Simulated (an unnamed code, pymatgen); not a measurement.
# CdSiAsP: diffraction from a script

Aim: the powder lines of CdSiAsP, from the structure by a short script. A made-up structure: cell and coordinates come from a r2SCAN relaxation of a made-up starting structure.

Library: pymatgen 2026.9.24; kinematic powder X-ray diffraction, neutral independent atoms without anomalous dispersion, Lorentz-polarisation factor of an unpolarised beam without monochromator.

## Run 1: Co Kα (mean) X-rays, λ = 1.79026 Å

sample.cif:

```cif
data_sample
_cell_length_a 5.76257
_cell_length_b 5.83942
_cell_length_c 10.71448
_cell_angle_alpha 90.0000
_cell_angle_beta 90.0000
_cell_angle_gamma 90.0000
_space_group_name_H-M_alt 'I2_12_12_1'
_space_group_IT_number 24
loop_
_space_group_symop_operation_xyz
  'x,y,z'
  '-x,-y+1/2,z'
  'x,-y,-z+1/2'
  '-x,y+1/2,-z+1/2'
  'x+1/2,y+1/2,z+1/2'
  '-x+1/2,-y,z+1/2'
  'x+1/2,-y+1/2,-z'
  '-x+1/2,y,-z'
loop_
_atom_site_label
_atom_site_type_symbol
_atom_site_fract_x
_atom_site_fract_y
_atom_site_fract_z
_atom_site_occupancy
  Cd1 Cd 0.500000 0.750000 0.88277 1
  As1 As 0.78827 0.000000 0.750000 1
  P1 P 0.250000 0.04841 0.000000 1
  Si1 Si 0.000000 0.250000 0.87914 1
```

run.py:

```python
from pymatgen.analysis.diffraction.xrd import XRDCalculator
from pymatgen.io.cif import CifParser

s = CifParser("sample.cif", occupancy_tolerance=1.01).parse_structures(primitive=False)[0]
print(s.composition.formula, "|", len(s), "sites | density %.3f g/cm^3" % s.density)
calc = XRDCalculator(wavelength="CoKa")
pat = calc.get_pattern(s, two_theta_range=(0, 50))
print("two_theta,d_spacing,intensity,reflections")
for tt, d, i, hkls in zip(pat.x, pat.d_hkls, pat.y, pat.hkls):
    if i < 0.5:
        continue
    print(f"{tt:.3f},{d:.4f},{i:.2f}," + " ".join("(" + " ".join(map(str, h["hkl"])) + ")x%d" % h["multiplicity"] for h in hkls))
```

```console
$ python run.py
```

```text
Cd4 Si4 As4 P4 | 16 sites | density 4.539 g/cm^3
two_theta,d_spacing,intensity,reflections
19.237,5.3572,2.64,(0 0 2)x2
20.108,5.1274,13.22,(0 1 1)x4
20.318,5.0751,6.48,(1 0 1)x4
25.211,4.1017,5.55,(1 1 0)x4
31.907,3.2567,100.00,(1 1 2)x8
34.170,3.0468,4.57,(0 1 3)x4
34.299,3.0357,10.19,(1 0 3)x4
35.707,2.9197,0.98,(0 2 0)x2
36.199,2.8813,1.10,(2 0 0)x2
39.045,2.6786,0.50,(0 0 4)x2
40.872,2.5637,3.41,(0 2 2)x4
41.312,2.5376,2.02,(2 0 2)x4
41.427,2.5308,9.44,(1 2 1)x8
41.754,2.5119,10.18,(2 1 1)x8
47.047,2.2427,3.03,(1 1 4)x8
```

Run time: 1.1 s on 4 threads of INTEL(R) XEON(R) PLATINUM 8581C CPU @ 2.30GHz (Emerald Rapids), on a shared host, peak memory 0.16 GiB.

15 lines are printed; the strongest is 112 at 31.91° (d = 3.257 Å).

## Run 2: X-rays of λ = 0.1173 Å

File run.py:

```python
from pymatgen.analysis.diffraction.xrd import XRDCalculator
from pymatgen.core import Lattice, Structure

s = Structure.from_spacegroup(
    "I2_12_12_1", Lattice.orthorhombic(5.76257, 5.83942, 10.71448),
    ["Cd", "As", "P", "Si"],
    [[0.5, 0.75, 0.88277],
     [0.78827, 0, 0.75],
     [0.25, 0.04841, 0],
     [0, 0.25, 0.87914]], tol=1e-3)
print(s.composition.formula, "|", len(s), "sites | density %.3f g/cm^3" % s.density)
calc = XRDCalculator(wavelength=0.1173, debye_waller_factors={"Cd": 0.44, "As": 0.5, "P": 0.53, "Si": 0.49})
pat = calc.get_pattern(s, two_theta_range=(0, 3))
print("2theta      d       I   hkl x multiplicity")
for tt, d, i, hkls in zip(pat.x, pat.d_hkls, pat.y, pat.hkls):
    if i >= 0.1:
        print("%7.3f %7.4f %7.2f  " % (tt, d, i) + " ".join("(" + " ".join(map(str, h["hkl"])) + ")x%d" % h["multiplicity"] for h in hkls))
```

```console
$ python run.py
```

```text
Cd4 Si4 As4 P4 | 16 sites | density 4.539 g/cm^3
2theta      d       I   hkl x multiplicity
  1.255  5.3572    2.50  (0 0 2)x2
  1.311  5.1274   12.57  (0 1 1)x4
  1.324  5.0751    6.17  (1 0 1)x4
  1.639  4.1017    5.37  (1 1 0)x4
  2.064  3.2567  100.00  (1 1 2)x8
  2.206  3.0468    4.63  (0 1 3)x4
  2.214  3.0357   10.34  (1 0 3)x4
  2.302  2.9197    1.01  (0 2 0)x2
  2.333  2.8813    1.13  (2 0 0)x2
  2.509  2.6786    0.53  (0 0 4)x2
  2.622  2.5637    3.59  (0 2 2)x4
  2.649  2.5376    2.13  (2 0 2)x4
  2.656  2.5308    9.99  (1 2 1)x8
  2.676  2.5119   10.78  (2 1 1)x8
  2.997  2.2427    3.31  (1 1 4)x8
```

It took 0.92 s on 4 threads of INTEL(R) XEON(R) PLATINUM 8581C CPU @ 2.30GHz (Emerald Rapids), on a shared host, peak memory 0.18 GiB.

15 lines are printed; the strongest is 112 at 2.06° (d = 3.257 Å).

**Reading.** The cell of run 1 is orthorhombic, I2_12_12_1. All indices obey h+k+l=2n, so the lattice is body-centred (I). The space group sets no further condition on zones or rows. Absences alone leave I222, I2_12_12_1, I2mm, Im2m, Imm2 and Immm; intensities must choose among them.

[Logs are printed without paths, hosts, clocks, repeated set-up lines and the standing remarks that a program may print on its own settings, such as how far it seeks lower states.]

[A formula made up here can match a known compound.]
